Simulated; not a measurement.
## Phonons of VGaGe in the AlB2 type

The plan: relax VGaGe in the AlB2 type, check its phonons, and, if the lattice is stable, compute its Eliashberg function and ρ(T).

Program: an electronic-structure code. Level of theory: DFT LDA, scalar-relativistic, plane waves, PAW; PAW set soft_1. Results are calculated unless marked as measured.

The structure was built from a prototype and need not be the compound's stable phase.

## Step 1: The structure

Symmetry: P-6m2, No. 187, hexagonal system. Conventional cell: a = 3.948 Å, b = 3.948 Å, c = 4.146 Å, α = 90.00°, β = 90.00°, γ = 120.00°. V has 6 Ga at 3.08 Å and 6 Ge at 3.08 Å nearest. Ga has 3 Ge at 2.28 Å and 6 V at 3.08 Å nearest. Ge has 3 Ga at 2.28 Å and 6 V at 3.08 Å nearest. Farther neighbours are not listed.

Structure file:

```cif
data_structure
_symmetry_space_group_name_H-M 'P 1'
_symmetry_Int_Tables_number 1
_cell_length_a 3.9484
_cell_length_b 3.9484
_cell_length_c 4.1458
_cell_angle_alpha 90.000
_cell_angle_beta 90.000
_cell_angle_gamma 120.000
_cell_volume 55.97
loop_
_atom_site_label
_atom_site_type_symbol
_atom_site_fract_x
_atom_site_fract_y
_atom_site_fract_z
_atom_site_occupancy
V1 V 0.00000 0.00000 0.00000 1
Ga2 Ga 0.33333 0.66667 0.50000 1
Ge3 Ge 0.66667 0.33333 0.50000 1
```

## Step 2: Rough relaxation

Large forces or a large pressure at the start call for a first relaxation with loose thresholds.

File input.yaml:

```yaml
crystal:
  lattice:
    - [3.94836, 0.0, 0.0]
    - [-1.97418, 3.41938, 0.0]
    - [0.0, 0.0, 4.14578]
  atoms:
    - { symbol: V, position: [0.0, 0.0, 0.0] }
    - { symbol: Ga, position: [0.33333333, 0.66666667, 0.5] }
    - { symbol: Ge, position: [0.66666667, 0.33333333, 0.5] }
kpoints:
  mp_grid: { grid: [6, 6, 6] }
hamiltonian:
  xc: lda
  pseudopotentials: { kind: paw, paw: { folder: soft_1 }, xc_functional: pbe }
scf:
  occupations: { method: gaussian, width: 0.1 }
output:
  forces: true
  stress: true
  eigenvalues: true
relax:
  adjacent_minimum: "off"
  f_tol: 0.05
  max_steps: 80
  cell: { stress_tol: 0.5 }
```

Launch:

```console
> dft run input.yaml --threads 4 --pin off --max-ram 12288MiB --backend cpu --events-out ev --progress --plain --runs-dir out
```

Numbers of over 12 decimals in the logs are rounded to 6 here.

Log:

```text
The last accepted step is kept in <dir> (removed where the run ends without a failure and the disk answers)
Engine: dft, aarch64-unknown-linux-gnu
Pseudopotentials: kind: paw
Pseudopotential: V, paw, valence charge 13, recommended cutoff 420 eV (normal), soft_1/V.paw
Pseudopotential: Ga, paw, valence charge 13, recommended cutoff 420 eV (normal), soft_1/Ga.paw
Pseudopotential: Ge, paw, valence charge 14, recommended cutoff 420 eV (normal), soft_1/Ge.paw
Functional definition: SPW92
  exchange = slater_x
  correlation = pw_c
Crystal: 3 atoms, lattice volume = 55.972 Å³
Basis set: ecut = 420 eV, 1105 PW (Γ)
Bands: 24, of which v1, the nominal top of the filled ones, is band 20 counted from 1 (19 counted from 0)
Symmetry: 12 space group operations
Space group: P-6m2 (ITA 187), of the structure as read, at distance tolerance 3.8e-5 Å
k-points: 28 of 216 (time reversal used)
Non-local potential: V, projectors of the file, l = 0: 3, l = 1: 2, l = 2: 3, l = 3: 1
Non-local potential: Ga, projectors of the file, l = 0: 2, l = 1: 2, l = 2: 3, l = 3: 1
Non-local potential: Ge, projectors of the file, l = 0: 2, l = 1: 2, l = 2: 3, l = 3: 1
PAW form: soft (Blöchl's): semilocal exchange-correlation on the pseudo side does not see the compensation charge
PAW frozen core: V, regenerated for the run's functional, and the local potential with it (the file was generated under x = pbe(κ = 0.804, μ = 0.219515), c = pbe(β = 0.066725))
PAW frozen core: Ga, regenerated for the run's functional, and the local potential with it (the file was generated under x = pbe(κ = 0.804, μ = 0.219515), c = pbe(β = 0.066725))
PAW frozen core: Ge, regenerated for the run's functional, and the local potential with it (the file was generated under x = pbe(κ = 0.804, μ = 0.219515), c = pbe(β = 0.066725))
PAW one-centre angular grid: V, 590 points (default); XC on 64 Gauss nodes
PAW one-centre angular grid: Ga, 590 points (default); XC on 64 Gauss nodes
PAW one-centre angular grid: Ge, 590 points (default); XC on 64 Gauss nodes
Initial density: superposition of atomic densities (chi_scale 0.1, normalization cell, long waves kept (reshape's long-wave potential 0.00 eV rms))
Initial wavefunctions: pseudopotential atomic-orbital guess
Functional: x = slater, c = lda
SCF iter   1: F=—  HF=-10780.808528 eV  |F-HF|=—  |Δ(HF+E_count)|=         —  Δρ=6.47e-2  dr2=3.19e0  ethr=3.10e-3  ⟨swp⟩=4.2  Hψ=2414  notcnv=0
preconditioner: auto → Kerker (q_TF=auto, 2.580 Å⁻¹)  [metal: Δε(μ)=0.016 eV  Ē_g=13.859 eV  σ=0.100 eV  W_gap=0.09  n_scr=20 (ndim 8)  ℏωp=28.1 eV  f_vac=0.000  D(μ)=7.41/eV (n_scr^D=108)]
SCF iter   2: F=—  HF=-10780.517541 eV  |F-HF|=—  |Δ(HF+E_count)|=   2.91e-1  Δρ=2.82e-2  dr2=5.19e-1  ethr=3.10e-3  ⟨swp⟩=2.8  Hψ=1373  notcnv=0
SCF iter   3: F=—  HF=-10780.470450 eV  |F-HF|=—  |Δ(HF+E_count)|=   4.71e-2  Δρ=9.46e-3  dr2=5.76e-2  ethr=1.30e-3  ⟨swp⟩=2.1  Hψ=1059  notcnv=0
SCF iter   4: F=—  HF=-10780.456843 eV  |F-HF|=—  |Δ(HF+E_count)|=   1.36e-2  Δρ=3.43e-3  dr2=3.68e-3  ethr=1.44e-4  ⟨swp⟩=2.1  Hψ=1158  notcnv=0
SCF iter   5: F=—  HF=-10780.457368 eV  |F-HF|=—  |Δ(HF+E_count)|=   5.25e-4  Δρ=1.65e-3  dr2=1.11e-3  ethr=9.20e-6  ⟨swp⟩=2.2  Hψ=1252  notcnv=0
SCF iter   6: F=—  HF=-10780.457256 eV  |F-HF|=—  |Δ(HF+E_count)|=   1.12e-4  Δρ=6.47e-4  dr2=1.36e-4  ethr=2.78e-6  ⟨swp⟩=2.4  Hψ=1084  notcnv=0
SCF iter   7: F=—  HF=-10780.457225 eV  |F-HF|=—  |Δ(HF+E_count)|=   3.18e-5  Δρ=1.76e-4  dr2=1.89e-5  ethr=3.40e-7  ⟨swp⟩=2.0  Hψ=938  notcnv=0
SCF iter   8: F=—  HF=-10780.457223 eV  |F-HF|=—  |Δ(HF+E_count)|=   1.32e-6  Δρ=1.03e-4  dr2=5.97e-6  ethr=4.73e-8  ⟨swp⟩=2.0  Hψ=1134  notcnv=0
SCF iter   9: F=—  HF=-10780.457222 eV  |F-HF|=—  |Δ(HF+E_count)|=   1.32e-6  Δρ=2.95e-5  dr2=6.25e-7  ethr=1.49e-8  ⟨swp⟩=2.0  Hψ=1125  notcnv=0
SCF iter  10: F=-10780.457222 eV  HF=-10780.457222 eV  |F-HF|=7.31e-8  |Δ(HF+E_count)|=   8.18e-9  Δρ=1.13e-5  dr2=9.44e-8  ethr=2.50e-10  ⟨swp⟩=5.1  Hψ=2701  notcnv=0
SCF 1 converged in 10 iterations: F = -10780.457222 eV  dr2 = 9.44e-8
  greatest PAW one-centre occupation: 1.000 electrons in one spin orbital (limit 2), on the V atom at site 0 (counted from 0), in its partial waves of l = 0
relax step   1: F+E_penalty+E_count = -10780.45722191 eV  Δ(F+E_penalty+E_count) = +0.000e0 eV  max|allowed force component| = 4.048e-17 eV/Å  Δτ_max = 0.0000 Å  P = -9.152 GPa  Ω = 55.972 Å³  (10 SCF iters, dr2 threshold 1.00e-7 eV, accepted)
Crystal: 3 atoms, lattice volume = 53.093 Å³
Basis set: ecut = 420 eV, 1057 PW (Γ)
Initial density: handed on by an earlier stage of this run
Initial wavefunctions: those handed on with the density
iter 1 solved again at ethr=4.93e-5 eV; its pass at ethr=3.10e-3 eV (dr2=1.97e-2 eV) is discarded
SCF iter   1: F=—  HF=-10780.849921 eV  |F-HF|=—  |Δ(HF+E_count)|=         —  Δρ=5.38e-3  dr2=1.99e-2  ethr=4.93e-5  ⟨swp⟩=2.0  Hψ=3586  notcnv=0
preconditioner: auto → Kerker (q_TF=auto, 2.603 Å⁻¹)  [metal: Δε(μ)=0.010 eV  Ē_g=15.233 eV  σ=0.100 eV  W_gap=0.06  n_scr=20 (ndim 8)  ℏωp=28.8 eV  f_vac=0.000  D(μ)=5.08/eV (n_scr^D=70)]
SCF iter   2: F=—  HF=-10780.847430 eV  |F-HF|=—  |Δ(HF+E_count)|=   2.49e-3  Δρ=2.84e-3  dr2=6.32e-3  ethr=4.93e-5  ⟨swp⟩=1.0  Hψ=673  notcnv=0
SCF iter   3: F=—  HF=-10780.846297 eV  |F-HF|=—  |Δ(HF+E_count)|=   1.13e-3  Δρ=1.76e-3  dr2=1.19e-3  ethr=1.58e-5  ⟨swp⟩=2.3  Hψ=954  notcnv=0
SCF iter   4: F=—  HF=-10780.845913 eV  |F-HF|=—  |Δ(HF+E_count)|=   3.84e-4  Δρ=3.08e-4  dr2=5.00e-5  ethr=2.97e-6  ⟨swp⟩=2.2  Hψ=1048  notcnv=0
SCF iter   5: F=—  HF=-10780.845900 eV  |F-HF|=—  |Δ(HF+E_count)|=   1.26e-5  Δρ=9.31e-5  dr2=5.59e-6  ethr=1.25e-7  ⟨swp⟩=2.0  Hψ=1142  notcnv=0
SCF iter   6: F=—  HF=-10780.845898 eV  |F-HF|=—  |Δ(HF+E_count)|=   2.48e-6  Δρ=4.88e-5  dr2=1.30e-6  ethr=1.40e-8  ⟨swp⟩=2.0  Hψ=1114  notcnv=0
SCF iter   7: F=-10780.845897 eV  HF=-10780.845897 eV  |F-HF|=1.80e-7  |Δ(HF+E_count)|=   4.87e-7  Δρ=1.82e-5  dr2=2.65e-7  ethr=7.50e-10  ⟨swp⟩=4.2  Hψ=3383  notcnv=0
SCF 2 converged in 7 iterations: F = -10780.845897 eV  dr2 = 2.65e-7
relax step   2: F+E_penalty+E_count = -10780.84589717 eV  Δ(F+E_penalty+E_count) = -3.887e-1 eV  max|allowed force component| = 4.626e-18 eV/Å  Δτ_max = 0.0000 Å  P = -7.919 GPa  Ω = 53.093 Å³  energy of the carried Pulay correction = +7.165e-4 eV  (7 SCF iters, dr2 threshold 3.00e-7 eV, accepted)
Crystal: 3 atoms, lattice volume = 50.357 Å³
Basis set: ecut = 420 eV, 997 PW (Γ)
iter 1 solved again at ethr=8.44e-5 eV; its pass at ethr=3.10e-3 eV (dr2=3.38e-2 eV) is discarded
[...]
relax step   5: F+E_penalty+E_count = -10781.77937355 eV  Δ(F+E_penalty+E_count) = -2.532e-1 eV  max|allowed force component| = 5.975e-18 eV/Å  Δτ_max = 0.0000 Å  P = -2.947 GPa  Ω = 45.948 Å³  energy of the carried Pulay correction = +2.662e-3 eV  (8 SCF iters, dr2 threshold 3.00e-7 eV, accepted)
relax step   6: F+E_penalty+E_count = -10782.01428394 eV  Δ(F+E_penalty+E_count) = -2.349e-1 eV  max|allowed force component| = 7.209e-17 eV/Å  Δτ_max = 0.0000 Å  P = -0.784 GPa  Ω = 43.956 Å³  energy of the carried Pulay correction = +3.252e-3 eV  (7 SCF iters, dr2 threshold 3.00e-7 eV, accepted)
relax step   7: F+E_penalty+E_count = -10782.31158138 eV  Δ(F+E_penalty+E_count) = -2.973e-1 eV  max|allowed force component| = 3.508e-17 eV/Å  Δτ_max = 0.0000 Å  P = +0.732 GPa  Ω = 42.539 Å³  energy of the carried Pulay correction = +3.676e-3 eV  (6 SCF iters, dr2 threshold 3.00e-7 eV, accepted)
relax step   8: F+E_penalty+E_count = -10782.70245143 eV  Δ(F+E_penalty+E_count) = -3.909e-1 eV  max|allowed force component| = 5.937e-17 eV/Å  Δτ_max = 0.0000 Å  P = +3.884 GPa  Ω = 41.119 Å³  energy of the carried Pulay correction = +4.114e-3 eV  (6 SCF iters, dr2 threshold 3.00e-7 eV, accepted)
relax step   9: F+E_penalty+E_count = -10782.99965933 eV  Δ(F+E_penalty+E_count) = -2.972e-1 eV  max|allowed force component| = 1.850e-17 eV/Å  Δτ_max = 0.0000 Å  P = +6.054 GPa  Ω = 40.344 Å³  energy of the carried Pulay correction = +4.341e-3 eV  (7 SCF iters, dr2 threshold 3.00e-7 eV, accepted)
relax step  10: F+E_penalty+E_count = -10783.03910909 eV  Δ(F+E_penalty+E_count) = -3.945e-2 eV  max|allowed force component| = 1.850e-17 eV/Å  Δτ_max = 0.0000 Å  P = -1.184 GPa  Ω = 42.469 Å³  energy of the carried Pulay correction = +3.619e-3 eV  (6 SCF iters, dr2 threshold 3.00e-7 eV, accepted)
relax step  11: F+E_penalty+E_count = -10783.04069650 eV  Δ(F+E_penalty+E_count) = -1.587e-3 eV  max|allowed force component| = 5.860e-17 eV/Å  Δτ_max = 0.0000 Å  P = +0.046 GPa  Ω = 42.075 Å³  energy of the carried Pulay correction = +3.750e-3 eV  (6 SCF iters, dr2 threshold 3.00e-7 eV, accepted)
relax step  12: F+E_penalty+E_count = -10783.04875830 eV  Δ(F+E_penalty+E_count) = -8.062e-3 eV  max|allowed force component| = 5.551e-17 eV/Å  Δτ_max = 0.0000 Å  P = +0.391 GPa  Ω = 42.075 Å³  stress off target by 5.69e-1 GPa  SCF on the basis re-selected at this cell (its energy is not comparable with the rows above)  (6 SCF iters)
relax step  13: F+E_penalty+E_count = -10783.04897978 eV  Δ(F+E_penalty+E_count) = -2.215e-4 eV  max|allowed force component| = 1.203e-16 eV/Å  Δτ_max = 0.0000 Å  P = -0.007 GPa  Ω = 42.216 Å³  energy of the carried Pulay correction = -7.144e-5 eV  (6 SCF iters, dr2 threshold 3.00e-7 eV, accepted)
iter 1 solved again at ethr=6.32e-9 eV; its pass at ethr=3.10e-3 eV (dr2=2.53e-6 eV) is discarded
SCF iter   1: F=—  HF=-10783.049046 eV  |F-HF|=—  |Δ(HF+E_count)|=         —  Δρ=3.97e-6  dr2=1.07e-9  ethr=6.32e-9  ⟨swp⟩=3.1  Hψ=4489  notcnv=0
preconditioner: auto → none  [metal: Δε(μ)=0.035 eV  Ē_g=15.949 eV  σ=0.100 eV  W_gap=0.19  n_scr=8 (ndim 8)  ℏωp=32.3 eV  f_vac=0.000  D(μ)=3.56/eV (n_scr^D=44)]
iter 2 did not close the SCF: its close was put off for the readings that it lacked (scf_convergence_deferred on its scf_iter line)
SCF iter   2: F=-10783.049046 eV  HF=-10783.049046 eV  |F-HF|=1.20e-10  |Δ(HF+E_count)|=  2.87e-10  Δρ=2.51e-6  dr2=7.58e-10  ethr=2.68e-12  ⟨swp⟩=2.4  Hψ=1251  notcnv=0
iter 3 did not close the SCF: its close was put off for the readings that it lacked (scf_convergence_deferred on its scf_iter line)
SCF iter   3: F=-10783.049046 eV  HF=-10783.049046 eV  |F-HF|=4.37e-11  |Δ(HF+E_count)|=  2.69e-10  Δρ=9.41e-7  dr2=6.49e-11  ethr=1.90e-12  ⟨swp⟩=2.0  Hψ=929  notcnv=0
iter 4 did not close the SCF: its close was put off for the readings that it lacked (scf_convergence_deferred on its scf_iter line)
SCF iter   4: F=-10783.049046 eV  HF=-10783.049046 eV  |F-HF|=0.00e0  |Δ(HF+E_count)|=  8.55e-11  Δρ=1.04e-7  dr2=1.30e-12  ethr=1.00e-12  ⟨swp⟩=2.0  Hψ=768  notcnv=0
iter 5 did not close the SCF: its close was put off for the readings that it lacked (scf_convergence_deferred on its scf_iter line)
SCF iter   5: F=-10783.049046 eV  HF=-10783.049046 eV  |F-HF|=0.00e0  |Δ(HF+E_count)|=  1.82e-12  Δρ=3.17e-8  dr2=9.71e-14  ethr=1.00e-12  ⟨swp⟩=1.0  Hψ=672  notcnv=0
SCF iter   6: F=-10783.049046 eV  HF=-10783.049046 eV  |F-HF|=1.82e-12  |Δ(HF+E_count)|=    0.00e0  Δρ=8.89e-9  dr2=8.15e-15  ethr=1.00e-12  ⟨swp⟩=1.0  Hψ=1457  notcnv=0
SCF 14 converged in 6 iterations: F = -10783.049046 eV  dr2 = 8.15e-15
relax step  14: F+E_penalty+E_count = -10783.04904611 eV  Δ(F+E_penalty+E_count) = -6.633e-5 eV  max|allowed force component| = 1.110e-16 eV/Å  Δτ_max = 0.0000 Å  P = -0.006 GPa  Ω = 42.216 Å³  stress off target by 9.32e-2 GPa  SCF on the basis re-selected at this cell (its energy is not comparable with the rows above)  (6 SCF iters)
basis re-selected at this cell: Δ(F+E_penalty+E_count) = -6.633e-5 eV, ΔP = +0.001 GPa vs the last step (what re-selecting the basis moved, of the pressure what is left beyond the Pulay correction that the steps carried, after the strain that the cell walked since its last selection, with what the two solves' SCF thresholds leave and, on support functions, any second-order correction that the steps lacked; it is no m [...]
SCF converged after 6 iterations
Free energy (F): -10783.049046 eV
Harris-Foulkes:  -10783.049046 eV  (|F-HF|=1.82e-12)
Internal energy: -10783.031270 eV  (E = F + TS)
E sigma→0 (E₀):  -10783.040158 eV
Entropy (-TS):   -0.017776 eV (-5.925 meV/atom)
Fermi energy:    15.297905 eV
--- Per-component energies (eV) ---
  E_band       = -199.773904
  E_kinetic    = 506.949494
  E_local      = -3759.677898  (includes V_loc(G=0)·N_el)
  E_nonlocal   = 216.986209
  E_hartree    = 2012.701841
  E_xc         = -252.069547
  E_vxc        = -271.606319  (∫ρ·V_xc dr)
  E_paw        = -4923.938759  (= ΣΔE_a)
  E_vpaw       = -917.829871  (= ΣTr[D̂ρ^β])
  E_aug_tail   = 0.000797  (compensation charges beyond the density's cutoff)
  E_ewald      = -4587.966366
  E_core_change = 3.982958  (= ΣΔE_core)
  E_smearing   = -0.017776  (= −TS)
  E_closure    = -0.000000  (closes the sum)
  Σ components = -10783.049046   (vs F -10783.049046, Δ=0.00e0)
--- Forces (eV/Å), atoms counted from 1 ---
  atom   1  V     -0.00000000    -0.00000000     0.00000000
  atom   2  Ga     0.00000000     0.00000000    -0.00000000
  atom   3  Ge    -0.00000000    -0.00000000     0.00000000
  max |Σ_I F_I| component: 1.80e-16 eV/Å
--- Stress (GPa, compression-positive) ---
        0.037959       0.000000      -0.000000
        0.000000       0.037959      -0.000000
       -0.000000      -0.000000      -0.093210
  P = ⅓ Tr σ = -0.0058 GPa (-0.058 kbar)
--- Band table (eV; the first three rows and the last of 28) ---
  k-point 0: bands = [... 16 lower, 10.5767, 10.6503, 13.0799, 15.0925, 15.0925, 16.9253, 16.9253, 17.9743]
  k-point 1: bands = [... 16 lower, 11.2109, 11.2328, 13.8022, 14.4185, 14.4185, 17.6948, 17.6948, 18.0589]
  k-point 2: bands = [... 16 lower, 12.9124, 12.9124, 13.0282, 13.5211, 13.5211, 17.3190, 17.3190, 17.3226]
  k-point 27: bands = [... 16 lower, 10.3665, 11.9384, 12.8530, 15.1924, 15.3482, 16.1017, 16.1639, 16.1802]
--- Relaxed structure (12 steps of the walk, 12 accepted, 2 SCFs on fresh bases) ---
  F+E_penalty+E_count = -10783.04904611 eV   max|allowed force component| = 1.110e-16 eV/Å   (the final SCF, on the basis selected at the relaxed cell)
  cell:  # Å, volume = 42.2158 Å³
    - [4.394354, 0, 0]
    - [-2.197177, 3.805622, -1.7598263738467874e-17]
    - [0, -2.1336771334716353e-17, 2.524379]
  atoms:
    - { symbol: V, position: [0, 0, 0] }
    - { symbol: Ga, position: [0.333333, 0.666667, 0.5] }
    - { symbol: Ge, position: [0.666667, 0.333333, 0.5] }
```

Wall time 20 s (4 threads of Arm Neoverse V1, shared host); peak memory 0.42 GiB; 73 s of CPU time.

This run has no spin polarisation, although V can carry a moment.

Relaxation path:

| step | energy less that of the first step (eV) | largest force component (eV/Å) | pressure (GPa) | volume (Å³) |
| --- | --- | --- | --- | --- |
| 1 | 0.0000 | 0.0000 | -9.15 | 55.97 |
| 2 | -0.3887 | 0.0000 | -7.92 | 53.09 |
| 3 | -0.7484 | 0.0000 | -6.22 | 50.36 |
| 4 | -1.0690 | 0.0000 | -6.23 | 48.74 |
| 5 | -1.3222 | 0.0000 | -2.95 | 45.95 |
| 6 | -1.5571 | 0.0000 | -0.78 | 43.96 |
| 7 | -1.8544 | 0.0000 | 0.73 | 42.54 |
| 8 | -2.2452 | 0.0000 | 3.88 | 41.12 |
| 9 | -2.5424 | 0.0000 | 6.05 | 40.34 |
| 10 | -2.5819 | 0.0000 | -1.18 | 42.47 |
| 11 | -2.5835 | 0.0000 | 0.05 | 42.08 |
| 12* | -2.5915 | 0.0000 | 0.39 | 42.08 |
| 13 | -2.5918 | 0.0000 | -0.01 | 42.22 |
| 14* | -2.5918 | 0.0000 | -0.01 | 42.22 |

Relaxation steps marked * repeat the geometry before them on a plane-wave basis chosen anew for their cell, so energy and pressure can jump there.

The run keeps the 12 symmetry operations that it works with, so distortions that break them were not tested.

| cell as run | before | after | change |
| --- | --- | --- | --- |
| a (Å) | 3.948 | 4.394 | +11.3 % |
| b (Å) | 3.948 | 4.394 | +11.3 % |
| c (Å) | 4.146 | 2.524 | -39.1 % |
| volume (Å³/atom) | 18.66 | 14.07 | -24.6 % |

The relaxed structure:

```
V Ga Ge
1.0
     4.39435    0.00000    0.00000
    -2.19718    3.80562    0.00000
     0.00000    0.00000    2.52438
V Ga Ge
1 1 1
Direct
  0.00000 0.00000 0.00000
  0.33333 0.66667 0.50000
  0.66667 0.33333 0.50000
```

This step gave:

```yaml
pressure: -0.005764 GPa
volume_per_atom: 14.07 Å³/atom
metallic_on_mesh: yes
gap_on_the_k_mesh: 0 eV
```

The largest force is now zero by symmetry and the largest stress component 0.093 GPa.

## Step 3: Relaxation

The structure is brought to rest under this functional.

input.yaml, the sections that differ from step 2:

```yaml
crystal:
  lattice:
    - [4.3943535933, 0.0, 0.0]
    - [-2.1971767966, 3.805621845, 0.0]
    - [0.0, 0.0, 2.5243791532]
  atoms:
    - { symbol: V, position: [0.0, 0.0, 0.0] }
    - { symbol: Ga, position: [0.3333333333, 0.6666666667, 0.5] }
    - { symbol: Ge, position: [0.6666666667, 0.3333333333, 0.5] }
kpoints:
  mp_grid: { grid: [9, 9, 12] }
relax:
  adjacent_minimum: "off"
  f_tol: 0.005
  max_steps: 80
  cell: { stress_tol: 0.05 }
# hamiltonian, scf, output: as in step 2
```

Log:

```text
[the first part of the log is left out]
  E_paw        = -4924.796173  (= ΣΔE_a)
  E_vpaw       = -919.362961  (= ΣTr[D̂ρ^β])
  E_aug_tail   = 0.000775  (compensation charges beyond the density's cutoff)
  E_ewald      = -4596.641058
  E_core_change = 3.982958  (= ΣΔE_core)
  E_smearing   = -0.007812  (= −TS)
  E_closure    = -0.000000  (closes the sum)
  Σ components = -10783.009310   (vs F -10783.009310, Δ=0.00e0)
[...]
--- Stress (GPa, compression-positive) ---
       -0.003773      -0.000000      -0.000000
        0.000000      -0.003773      -0.000000
       -0.000000      -0.000000       0.037319
  P = ⅓ Tr σ = 0.0099 GPa (0.099 kbar)
--- Band table (eV; the first three rows and the last of 84) ---
[...]
--- Relaxed structure (3 steps of the walk, 3 accepted, 1 SCFs on fresh bases) ---
[...]
cell:  # Å, volume = 41.9808 Å³
    - [4.382580, -2.8790156348322994e-11, 2.3555307434335016e-19]
    - [-2.191290, 3.795426, -1.1777653717033514e-19]
    - [1.3531575411952747e-19, 0, 2.523830]
  atoms:
    - { symbol: V, position: [0, 0, 0] }
    - { symbol: Ga, position: [0.333333, 0.666667, 0.500000] }
    - { symbol: Ge, position: [0.666667, 0.333333, 0.500000] }
```

Elapsed: 12 s, on 4 threads; peak memory 0.47 GiB; 46 s of CPU time.

Relaxation path:

| step | energy less that of the first step (eV) | largest force component (eV/Å) | pressure (GPa) | volume (Å³) |
| --- | --- | --- | --- | --- |
| 1 | 0.0000 | 0.0000 | -0.71 | 42.22 |
| 2 | -0.0007 | 0.0000 | 0.00 | 41.99 |
| 3 | -0.0008 | 0.0000 | 0.01 | 41.98 |
| 4 | -0.0006 | 0.0000 | 0.01 | 41.98 |

The log counts 1 steps on a newly chosen plane-wave basis, not all of them marked here; energy and pressure can jump at such steps.

| conventional cell, symmetrised | before | after | change |
| --- | --- | --- | --- |
| a (Å) | 4.394 | 4.383 | -0.3 % |
| b (Å) | 4.394 | 4.383 | -0.3 % |
| c (Å) | 2.524 | 2.524 | -0.0 % |
| volume (Å³/atom) | 14.07 | 13.99 | -0.6 % |

Final coordinates:

```cif
data_structure
_symmetry_space_group_name_H-M 'P 1'
_symmetry_Int_Tables_number 1
_cell_length_a 4.3826
_cell_length_b 4.3826
_cell_length_c 2.5238
_cell_angle_alpha 90.000
_cell_angle_beta 90.000
_cell_angle_gamma 120.000
_cell_volume 41.98
loop_
_atom_site_label
_atom_site_type_symbol
_atom_site_fract_x
_atom_site_fract_y
_atom_site_fract_z
_atom_site_occupancy
V1 V 0.00000 0.00000 0.00000 1
Ga2 Ga 0.33333 0.66667 0.50000 1
Ge3 Ge 0.66667 0.33333 0.50000 1
```

Numbers from this step:

```
pressure        : 0.009925 GPa
volume per atom : 13.99 Å³/atom
```

The largest force is now zero by symmetry and the largest stress component 0.037 GPa.

(Continued in part 2 of 3.)

[Logs are printed without paths, hosts, clocks, repeated set-up lines and the standing remarks that a program may print on its own settings, such as how far it seeks lower states.]

[Hosts, paths, dates, database ids (printed as entryN), source tags and the programs' standing remarks are cut or masked in the printed files.]
